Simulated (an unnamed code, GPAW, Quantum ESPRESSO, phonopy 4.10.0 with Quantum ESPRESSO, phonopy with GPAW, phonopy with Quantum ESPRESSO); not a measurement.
# Ag3IO (Pm-3m): frozen phonons in the unit cell

Is this structure of Ag3IO (Pm-3m) stable at the zone centre, and do the programs agree?

Method: DFT LDA, scalar-relativistic, plane waves, JTH PAW pseudopotentials (first level), in Quantum ESPRESSO 7.5.

The structure was built from a prototype and need not be the compound's stable phase.

## 1. The structure

The structure is cubic, space group Pm-3m (No. 221). The conventional cell has a = 5.202 Å, b = 5.202 Å, c = 5.202 Å, α = 90.00°, β = 90.00°, γ = 90.00°. Nearest to I lie 12 Ag at 3.68 Å. Nearest to O lie 6 Ag at 2.60 Å. Ag has 2 O at 2.60 Å and 8 Ag at 3.68 Å and 4 I at 3.68 Å nearest. Farther neighbours and most contacts between anions are not listed.

## 2. A first look

A cheap run with smearing and empty bands tells whether the crystal has a gap, which sets the smearing width and the k meshes later on.

This step: DFT LDA, scalar-relativistic, plane waves, PAW; PAW set soft_1 (unnamed code).

Input file input.yaml:

```yaml
crystal:
  lattice:
    - [5.202, 0.0, 0.0]
    - [0.0, 5.202, 0.0]
    - [0.0, 0.0, 5.202]
  atoms:
    - { symbol: I, position: [0.0, 0.0, 0.0] }
    - { symbol: O, position: [0.5, 0.5, 0.5] }
    - { symbol: Ag, position: [0.5, 0.5, 0.0] }
    - { symbol: Ag, position: [0.5, 0.0, 0.5] }
    - { symbol: Ag, position: [0.0, 0.5, 0.5] }
kpoints:
  mp_grid: { grid: [4, 4, 4] }
hamiltonian:
  xc: lda
  pseudopotentials: { kind: paw, paw: { folder: soft_1 }, xc_functional: pbe }
scf:
  occupations: { method: gaussian, width: 0.1 }
output:
  forces: true
  stress: true
  eigenvalues: true
```

The run is started by

```
dft run input.yaml --threads 4 --pin off --max-ram 9216MiB --backend cpu --events-out ev --progress --plain --runs-dir out
```

Numbers of over 12 decimals in the logs are rounded to 6 here.

Log:

```text
Engine: dft, aarch64-unknown-linux-gnu
Pseudopotentials: kind: paw
Pseudopotential: I, paw, valence charge 17, recommended cutoff 420 eV (normal), soft_1/I.paw
Pseudopotential: O, paw, valence charge 6, recommended cutoff 420 eV (normal), soft_1/O.paw
Pseudopotential: Ag, paw, valence charge 19, recommended cutoff 420 eV (normal), soft_1/Ag.paw
Functional definition: SPW92
  exchange = slater_x
  correlation = pw_c
Crystal: 5 atoms, lattice volume = 140.770 Å³
Basis set: ecut = 420 eV, 2777 PW (Γ)
Bands: 48, of which v1, the nominal top of the filled ones, is band 40 counted from 1 (39 counted from 0)
Symmetry: 48 space group operations
Space group: Pm-3m (ITA 221), of the structure as read, at distance tolerance 5.2e-5 Å
k-points: 10 of 64
Non-local potential: I, projectors of the file, l = 0: 2, l = 1: 2, l = 2: 2, l = 3: 1
Non-local potential: O, projectors of the file, l = 0: 2, l = 1: 2, l = 2: 1
[...]
--- Forces (eV/Å), atoms counted from 1 ---
  atom   1  I      0.00000000    -0.00000000    -0.00000000
  atom   2  O      0.00000000    -0.00000000     0.00000000
  atom   3  Ag     0.00000000     0.00000000     0.00000000
  atom   4  Ag     0.00000000    -0.00000000     0.00000000
  atom   5  Ag     0.00000000     0.00000000     0.00000000
  max |Σ_I F_I| component: 3.36e-28 eV/Å
--- Stress (GPa, compression-positive) ---
      -12.557155       0.000000       0.000000
        0.000000     -12.557155       0.000000
        0.000000       0.000000     -12.557155
  P = ⅓ Tr σ = -12.5572 GPa (-125.572 kbar)
--- Band table (eV; the first three rows and the last of 10) ---
  k-point 0: bands = [... 36 lower, 3.9507, 4.6635, 4.6635, 4.6635, 4.9954, 8.6729, 8.6729, 12.1360, ... 2 higher]
  k-point 1: bands = [... 36 lower, 4.3851, 4.3851, 4.7939, 4.7939, 6.4396, 8.8564, 8.8916, 11.5891, ... 2 higher]
  k-point 2: bands = [... 36 lower, 4.7119, 4.7119, 4.8711, 4.8711, 7.9066, 8.1832, 9.2899, 10.6599, ... 2 higher]
  k-point 9: bands = [... 36 lower, 3.8662, 5.2537, 5.2537, 5.2537, 8.8861, 8.8861, 8.8861, 10.5964, ... 2 higher]
[key lines of the parts left out:]
SCF converged after 10 iterations
Free energy (F): -30279.904058 eV
Fermi energy:    5.798752 eV
```

Elapsed: 1.6 s, on 4 threads of Arm Neoverse V1, shared host; peak memory 0.48 GiB; 5.3 s of CPU time.

Worked out from the results:

```yaml
pressure: -12.56 GPa
volume_per_atom: 28.15 Å³
gap_on_the_k_mesh: 0 eV
```

No gap opens on this mesh, so smearing is kept; the start stands at -13 GPa.

## 3. The level's own cell, Quantum ESPRESSO LDA

A level has its own equilibrium cell, which is sought here; levels that aren't relaxed below take the first one's cell. Plane waves with JTH PAW potentials: the basis doesn't move with the atoms and converges with the cutoff.

This step: DFT LDA, scalar-relativistic, plane waves, JTH PAW pseudopotentials (Quantum ESPRESSO 7.5).

Input file relax.py:

```python
import os
import numpy as np
from ase.io import read, write
from ase.calculators.espresso import Espresso, EspressoProfile
from ase.constraints import FixSymmetry
from ase.optimize import BFGS
from ase.filters import FrechetCellFilter

def calculator(label):
    return Espresso(profile=EspressoProfile(command='mpirun -n 4 pw.x -nk 4', pseudo_dir=os.path.abspath('pseudo')), directory=label,
                    pseudopotentials={'I': 'I.upf', 'O': 'O.upf', 'Ag': 'Ag.upf'}, kpts=(8, 8, 8),
                    input_data=dict(ecutwfc=68.0, ecutrho=340.0, occupations='smearing', smearing='fd', degauss=0.00735, conv_thr=1e-10,
                                    mixing_beta=0.7, electron_maxstep=200, tprnfor=True, tstress=True, disk_io='none'))

atoms = read('POSCAR')
atoms.set_constraint(FixSymmetry(atoms, symprec=1e-3))
atoms.calc = calculator('relax')
opt = BFGS(FrechetCellFilter(atoms), trajectory='relax.traj')
if not opt.run(fmax=0.002, steps=80):
    raise RuntimeError('relaxation not converged')
print('cell', atoms.cell.cellpar().round(4), 'volume per atom', round(atoms.get_volume() / len(atoms), 4))
```

Input file POSCAR:

```
I  O  Ag
 1.0000000000000000
     5.2020000000000000    0.0000000000000000    0.0000000000000000
     0.0000000000000000    5.2020000000000000    0.0000000000000000
     0.0000000000000000    0.0000000000000000    5.2020000000000000
 I   O   Ag 
   1   1   3
Direct
  0.0000000000000000  0.0000000000000000  0.0000000000000000
  0.5000000000000000  0.5000000000000000  0.5000000000000000
  0.5000000000000000  0.5000000000000000  0.0000000000000000
  0.5000000000000000  0.0000000000000000  0.5000000000000000
  0.0000000000000000  0.5000000000000000  0.5000000000000000
```

The run is started by

```
python relax.py
```

Log:

```text
[clock times left out]
Step          Energy          fmax
BFGS:    0   -19649.038420        2.215954
BFGS:    1   -19649.246554        2.190139
BFGS:    2   -19650.483422        1.924303
BFGS:    3   -19651.496197        1.430972
BFGS:    4   -19652.123966        0.624882
BFGS:    5   -19652.209002        0.282083
BFGS:    6   -19652.228559        0.030439
BFGS:    7   -19652.228632        0.001225
cell [ 4.4835  4.4835  4.4835 90.     90.     90.    ] volume per atom 18.0255
```

The steps of the relaxation:

| step | energy less that of the first step (eV) | volume (Å³) |
| --- | --- | --- |
| 1 | 0.0000 | 140.77 |
| 2 | -0.2081 | 138.12 |
| 3 | -1.4450 | 122.50 |
| 4 | -2.4578 | 108.65 |
| 5 | -3.0855 | 96.36 |
| 6 | -3.1706 | 87.80 |
| 7 | -3.1901 | 90.38 |
| 8 | -3.1902 | 90.13 |

| cell as run | before | after | change |
| --- | --- | --- | --- |
| a (Å) | 5.202 | 4.484 | -13.8 % |
| b (Å) | 5.202 | 4.484 | -13.8 % |
| c (Å) | 5.202 | 4.484 | -13.8 % |
| volume (Å³/atom) | 28.15 | 18.03 | -36.0 % |

The relaxed structure:

```xyz
5
Lattice="4.4835 0.0000 0.0000 0.0000 4.4835 0.0000 0.0000 0.0000 4.4835" Properties=species:S:1:pos:R:3 pbc="T T T"
I     0.0000    0.0000    0.0000
O     2.2418    2.2418    2.2418
Ag    2.2418    2.2418    0.0000
Ag    2.2418    0.0000    2.2418
Ag    0.0000    2.2418    2.2418
```

Numbers from this step:

```
volume per atom : 18.03 Å³
```

The cutoff is raised for this step, since the stress converges more slowly than the forces and a low one would shrink the cell.

## 4. Displaced cells, Quantum ESPRESSO LDA (own cell)

At the zone centre all cells move alike, so single atoms of the unit cell are moved, by 0.01 Å along the few directions that symmetry leaves unlike.

Input file forces.py:

```python
import os
import numpy as np
from ase.io import read, write
from ase.calculators.espresso import Espresso, EspressoProfile
from glob import glob

def calculator(label):
    return Espresso(profile=EspressoProfile(command='mpirun -n 4 pw.x -nk 4', pseudo_dir=os.path.abspath('pseudo')), directory=label,
                    pseudopotentials={'I': 'I.upf', 'O': 'O.upf', 'Ag': 'Ag.upf'}, kpts=(8, 8, 8),
                    input_data=dict(ecutwfc=50.0, ecutrho=250.0, occupations='smearing', smearing='fd', degauss=0.00735, conv_thr=1e-10,
                                    mixing_beta=0.7, electron_maxstep=200, tprnfor=True, tstress=False, disk_io='none'))

forces = []
for name in sorted(glob('POSCAR-*')):
    atoms = read(name, format='vasp')
    atoms.calc = calculator(name.replace('POSCAR', 'disp'))
    forces.append(atoms.get_forces())
    print(name, 'energy', round(atoms.get_potential_energy(), 6), 'eV  largest force', round(float(abs(forces[-1]).max()), 5), 'eV/A', flush=True)
np.save('forces.npy', np.array(forces))
```

Input file POSCAR:

```
I  O  Ag
 1.0000000000000000
     4.4835206999999979    0.0000000000000000    0.0000000000000000
     0.0000000000000000    4.4835206999999979    0.0000000000000000
     0.0000000000000000    0.0000000000000000    4.4835206999999979
 I   O   Ag 
   1   1   3
Direct
  0.0000000000000000  0.0000000000000000  0.0000000000000000
  0.5000000000000000  0.5000000000000000  0.5000000000000000
  0.5000000000000000  0.5000000000000000  0.0000000000000000
  0.5000000000000000  0.0000000000000000  0.5000000000000000
  0.0000000000000000  0.5000000000000000  0.5000000000000000
```

Input file displace.py:

```python
import phonopy
from phonopy.interface.calculator import read_crystal_structure, write_supercells_with_displacements

cell, info = read_crystal_structure('POSCAR', interface_mode='vasp')
ph = phonopy.Phonopy(cell, supercell_matrix=[1, 1, 1], primitive_matrix='P')
ph.generate_displacements(distance=0.01)
write_supercells_with_displacements('vasp', ph.supercell, ph.supercells_with_displacements)
ph.save('phonopy_disp.yaml')
print(len(ph.supercells_with_displacements), 'displaced supercells of', len(ph.supercell), 'atoms')
```

The run is started by

```
python displace.py
python forces.py
```

Log:

```text
POSCAR-001 energy -19652.19773 eV  largest force 0.01445 eV/A
POSCAR-002 energy -19652.197491 eV  largest force 0.0777 eV/A
POSCAR-003 energy -19652.197602 eV  largest force 0.05492 eV/A
```

The largest force components lie between 0.014 and 0.078 eV/Å. The forces are taken at 50 Ry, well under the cutoff of the relaxation, so they carry a larger basis error.

## 5. Force constants by phonopy, Quantum ESPRESSO LDA (own cell)

Forces over shifts give the constants, symmetry fills in the rest, and the drift of the forces is removed so that the acoustic modes vanish at Γ.

Input file phonons.py:

```python
import numpy as np
import phonopy

ph = phonopy.load('phonopy_disp.yaml', produce_fc=False, is_nac=False)
f = np.load('forces.npy')
ph.forces = f - f.mean(axis=1, keepdims=True)
ph.produce_force_constants()
ph.symmetrize_force_constants()
ph.run_qpoints([[0, 0, 0]])
print('THz', np.round(ph.qpoints.frequencies[0], 3))
ph.set_irreps([0, 0, 0], degeneracy_tolerance=0.05)
ph.show_irreps()
```

The run is started by

```
python phonons.py
```

Log:

```text
THz [-2.24  -2.24  -2.24  -0.306 -0.306 -0.306 -0.    -0.     0.     1.989
  1.989  1.989 10.831 10.831 10.831]

-------------------------------
  Irreducible representations
-------------------------------
q-point: [0. 0. 0.]
Point group: m-3m
Point group at q-point: m-3m

Original rotation matrices:

     1         2         3         4         5         6
 --------  --------  --------  --------  --------  --------
  1  0  0  -1  0  0   0 -1  0   0  1  0  -1  0  0   1  0  0
  0  1  0   0 -1  0   1  0  0  -1  0  0   0 -1  0   0  1  0
  0  0  1   0  0 -1   0  0  1   0  0 -1   0  0  1   0  0 -1

     7         8         9        10        11        12
 --------  --------  --------  --------  --------  --------
  0  1  0   0 -1  0   1  0  0  -1  0  0   0 -1  0   0  1  0
 -1  0  0   1  0  0   0 -1  0   0  1  0  -1  0  0   1  0  0
  0  0  1   0  0 -1   0  0 -1   0  0  1   0  0 -1   0  0  1

    13        14        15        16        17        18
 --------  --------  --------  --------  --------  --------
 -1  0  0   1  0  0   0  1  0   0 -1  0   0  0  1   0  0 -1
  0  1  0   0 -1  0   1  0  0  -1  0  0   1  0  0  -1  0  0
  0  0 -1   0  0  1   0  0 -1   0  0  1   0  1  0   0 -1  0

    19        20        21        22        23        24
 --------  --------  --------  --------  --------  --------
  0  0  1   0  0 -1   0  0  1   0  0 -1   0  0  1   0  0 -1
  0 -1  0   0  1  0  -1  0  0   1  0  0   0  1  0   0 -1  0
  1  0  0  -1  0  0   0 -1  0   0  1  0  -1  0  0   1  0  0

    25        26        27        28        29        30
 --------  --------  --------  --------  --------  --------
  0  0 -1   0  0  1   0  0 -1   0  0  1   0  0 -1   0  0  1
  1  0  0  -1  0  0   0 -1  0   0  1  0  -1  0  0   1  0  0
  0 -1  0   0  1  0  -1  0  0   1  0  0   0  1  0   0 -1  0

    31        32        33        34        35        36
 --------  --------  --------  --------  --------  --------
  0  0 -1   0  0  1   0  1  0   0 -1  0   1  0  0  -1  0  0
[...]
37        38        39        40        41        42
 --------  --------  --------  --------  --------  --------
[...]
43        44        45        46        47        48
 --------  --------  --------  --------  --------  --------
[...]
Transformation matrix:

 1.000  0.000  0.000
 0.000  1.000  0.000
 0.000  0.000  1.000

Rotation matrices after transformation matrix:

     E         i        C4        S4       C4^2       sgh
 --------  --------  --------  --------  --------  --------
[...]
C4        S4       C4^2       sgh       C2        sgd
 --------  --------  --------  --------  --------  --------
[...]
C4^2       sgh       C2        sgd       C3        S6
 --------  --------  --------  --------  --------  --------
[...]
C2        sgd       C3        S6        C4        S4
 --------  --------  --------  --------  --------  --------
[...]
C3        S6        C2        sgd       C3        S6
 --------  --------  --------  --------  --------  --------
[...]
C4        S4        C3        S6        C4        S4
 --------  --------  --------  --------  --------  --------
[...]
0  1  0   0 -1  0   0  0  1   0  0 -1   0  0  1   0  0 -1
  1  0  0  -1  0  0   1  0  0  -1  0  0   0 -1  0   0  1  0

    C3        S6        C2        sgd       C3        S6
 --------  --------  --------  --------  --------  --------
  0 -1  0   0  1  0  -1  0  0   1  0  0   0 -1  0   0  1  0
  0  0  1   0  0 -1   0  0  1   0  0 -1   0  0 -1   0  0  1
 -1  0  0   1  0  0   0  1  0   0 -1  0   1  0  0  -1  0  0

    C2        sgd       C3        S6        C4        S4
 --------  --------  --------  --------  --------  --------
 -1  0  0   1  0  0   0  1  0   0 -1  0   1  0  0  -1  0  0
  0  0 -1   0  0  1   0  0 -1   0  0  1   0  0 -1   0  0  1
  0 -1  0   0  1  0  -1  0  0   1  0  0   0  1  0   0 -1  0

Character table:

  1 (  -2.240): T1u
    ( 3,   0.0) ( 3, 180.0) ( 1,   0.0) ( 1, 180.0) ( 1, 180.0) ( 1,   0.0)
    ( 1,   0.0) ( 1, 180.0) ( 1, 180.0) ( 1,   0.0) ( 1, 180.0) ( 1,   0.0)
    ( 1, 180.0) ( 1,   0.0) ( 1, 180.0) ( 1,   0.0) ( 0,   0.0) ( 0,   0.0)
    ( 1, 180.0) ( 1,   0.0) ( 0,   0.0) ( 0,   0.0) ( 1,   0.0) ( 1, 180.0)
    ( 0,   0.0) ( 0,   0.0) ( 1, 180.0) ( 1,   0.0) ( 0,   0.0) ( 0,   0.0)
    ( 1,   0.0) ( 1, 180.0) ( 0,   0.0) ( 0,   0.0) ( 1,   0.0) ( 1, 180.0)
    ( 0,   0.0) ( 0,   0.0) ( 1, 180.0) ( 1,   0.0) ( 0,   0.0) ( 0,   0.0)
    ( 1, 180.0) ( 1,   0.0) ( 0,   0.0) ( 0,   0.0) ( 1,   0.0) ( 1, 180.0)

  4 (  -0.306): T2u
    ( 3,   0.0) ( 3, 180.0) ( 1, 180.0) ( 1,   0.0) ( 1, 180.0) ( 1,   0.0)
    ( 1, 180.0) ( 1,   0.0) ( 1, 180.0) ( 1,   0.0) ( 1,   0.0) ( 1, 180.0)
    ( 1, 180.0) ( 1,   0.0) ( 1,   0.0) ( 1, 180.0) ( 0,   0.0) ( 0,   0.0)
    ( 1,   0.0) ( 1, 180.0) ( 0,   0.0) ( 0,   0.0) ( 1, 180.0) ( 1,   0.0)
    ( 0,   0.0) ( 0,   0.0) ( 1,   0.0) ( 1, 180.0) ( 0,   0.0) ( 0,   0.0)
    ( 1, 180.0) ( 1,   0.0) ( 0,   0.0) ( 0,   0.0) ( 1, 180.0) ( 1,   0.0)
    ( 0,   0.0) ( 0,   0.0) ( 1,   0.0) ( 1, 180.0) ( 0,   0.0) ( 0,   0.0)
    ( 1,   0.0) ( 1, 180.0) ( 0,   0.0) ( 0,   0.0) ( 1, 180.0) ( 1,   0.0)

  7 (  -0.000): T1u
[...]
10 (   1.989): T1u
[...]
13 (  10.831): T1u
    ( 3,   0.0) ( 3, 180.0) ( 1,   0.0) ( 1, 180.0) ( 1, 180.0) ( 1,   0.0)
    ( 1,   0.0) ( 1, 180.0) ( 1, 180.0) ( 1,   0.0) ( 1, 180.0) ( 1,   0.0)
    ( 1, 180.0) ( 1,   0.0) ( 1, 180.0) ( 1,   0.0) ( 0,   0.0) ( 0,   0.0)
    ( 1, 180.0) ( 1,   0.0) ( 0,   0.0) ( 0,   0.0) ( 1,   0.0) ( 1, 180.0)
    ( 0,   0.0) ( 0,   0.0) ( 1, 180.0) ( 1,   0.0) ( 0,   0.0) ( 0,   0.0)
    ( 1,   0.0) ( 1, 180.0) ( 0,   0.0) ( 0,   0.0) ( 1,   0.0) ( 1, 180.0)
    ( 0,   0.0) ( 0,   0.0) ( 1, 180.0) ( 1,   0.0) ( 0,   0.0) ( 0,   0.0)
    ( 1, 180.0) ( 1,   0.0) ( 0,   0.0) ( 0,   0.0) ( 1,   0.0) ( 1, 180.0)
```

Worked out from the results:

```
highest optical zone-centre mode (no LO-TO term) : 361.3 cm⁻¹
lowest optical zone-centre mode                  : -74.71 cm⁻¹
```

No LO-TO term; unit eigenvectors of the mass-weighted matrix. Modes at Γ, with each element's share of the kinetic energy (negative means imaginary):

| mode | frequency (cm⁻¹) | symmetry | I % | O % | Ag % |
| --- | --- | --- | --- | --- | --- |
| 1 | -74.7 | T1u | 5 | 15 | 80 |
| 2 | -74.7 | T1u | 5 | 15 | 80 |
| 3 | -74.7 | T1u | 5 | 15 | 80 |
| 4 | -10.2 | T2u | 0 | 0 | 100 |
| 5 | -10.2 | T2u | 0 | 0 | 100 |
| 6 | -10.2 | T2u | 0 | 0 | 100 |
| 7 | 0.0 | T1u | 27 | 3 | 69 |
| 8 | 0.0 | T1u | 27 | 3 | 69 |
| 9 | 0.0 | T1u | 27 | 3 | 69 |
| 10 | 66.4 | T1u | 68 | 0 | 32 |
| 11 | 66.4 | T1u | 68 | 0 | 32 |
| 12 | 66.4 | T1u | 68 | 0 | 32 |
| 13 | 361.3 | T1u | 0 | 81 | 18 |
| 14 | 361.3 | T1u | 0 | 81 | 18 |
| 15 | 361.3 | T1u | 0 | 81 | 18 |

Displacements in mode 2 (-74.7 cm⁻¹), the largest set to 1:
```
I1   0.00  0.02 -0.21
O2  -0.02 -0.08  1.00
Ag3  0.01  0.03  0.76
Ag4  0.01 -0.06 -0.33
Ag5 -0.02  0.03 -0.33
```

Displacements in mode 12 (66.4 cm⁻¹), the largest set to 1:
```
I1   0.02  0.54  1.00
O2   0.00  0.08  0.15
Ag3 -0.01 -0.28 -0.17
Ag4 -0.01 -0.09 -0.52
Ag5  0.00 -0.28 -0.52
```

The lowest optical mode at Γ is imaginary, 75i cm⁻¹.

## 6. Relaxing the cell, GPAW LDA

A level has its own equilibrium cell, which is sought here; levels that aren't relaxed below take the first one's cell. Plane waves don't move with the atoms and converge with the cutoff; the PAW setups add fixed atomic parts.

This step: DFT LDA, scalar-relativistic, plane waves, GPAW PAW setups (GPAW 26.7.0).

Input file relax.py:

```python
import os
import numpy as np
from ase.io import read, write
from gpaw import GPAW, PW, FermiDirac
from ase.constraints import FixSymmetry
from ase.optimize import BFGS
from ase.filters import FrechetCellFilter

def calculator(label):
    return GPAW(mode=PW(850), xc='LDA', kpts={'size': (8, 8, 8), 'gamma': True}, occupations=FermiDirac(0.1),
                convergence={'forces': 1e-4, 'density': 1e-7}, maxiter=200, txt=label + '.txt')

atoms = read('POSCAR')
atoms.set_constraint(FixSymmetry(atoms, symprec=1e-3))
atoms.calc = calculator('relax')
opt = BFGS(FrechetCellFilter(atoms), trajectory='relax.traj')
if not opt.run(fmax=0.002, steps=80):
    raise RuntimeError('relaxation not converged')
print('cell', atoms.cell.cellpar().round(4), 'volume per atom', round(atoms.get_volume() / len(atoms), 4))
```

POSCAR is that of step 4.

The run is started by

```
mpirun -n 4 gpaw python relax.py
```

Log:

```text
[clock times left out]
Step          Energy          fmax
BFGS:    0      -19.586142        0.035545
BFGS:    1      -19.586194        0.032368
BFGS:    2      -19.586474        0.000231
cell [ 4.4886  4.4886  4.4886 90.     90.     90.    ] volume per atom 18.0871
cell [ 4.4886  4.4886  4.4886 90.     90.     90.    ] volume per atom 18.0871
cell [ 4.4886  4.4886  4.4886 90.     90.     90.    ] volume per atom 18.0871
cell [ 4.4886  4.4886  4.4886 90.     90.     90.    ] volume per atom 18.0871
```

Relaxation path:

| step | energy less that of the first step (eV) | volume (Å³) |
| --- | --- | --- |
| 1 | 0.0000 | 90.13 |
| 2 | -0.0001 | 90.16 |
| 3 | -0.0003 | 90.44 |

| conventional cell, symmetrised | before | after | change |
| --- | --- | --- | --- |
| a (Å) | 4.484 | 4.489 | +0.1 % |
| b (Å) | 4.484 | 4.489 | +0.1 % |
| c (Å) | 4.484 | 4.489 | +0.1 % |
| volume (Å³/atom) | 18.03 | 18.09 | +0.3 % |

Final coordinates:

```xyz
5
Lattice="4.4886 0.0000 0.0000 0.0000 4.4886 0.0000 0.0000 0.0000 4.4886" Properties=species:S:1:pos:R:3 pbc="T T T"
I     0.0000    0.0000    0.0000
O     2.2443    2.2443    2.2443
Ag    2.2443    2.2443    0.0000
Ag    2.2443    0.0000    2.2443
Ag    0.0000    2.2443    2.2443
```

Numbers from this step:

```
volume per atom : 18.09 Å³
```

Its volume is 0.3 % above that of the first level. The cutoff is raised for this step, since the stress converges more slowly than the forces and a low one would shrink the cell.

[end of part 1 of 2]

[Host names and launcher messages were left out of these logs when they were recorded.]

[Logs are printed without paths, hosts, clocks, repeated set-up lines and the standing remarks that a program may print on its own settings, such as how far it seeks lower states.]

[Hosts, paths, dates, database ids (printed as entryN), source tags and the programs' standing remarks are cut or masked in the printed files.]
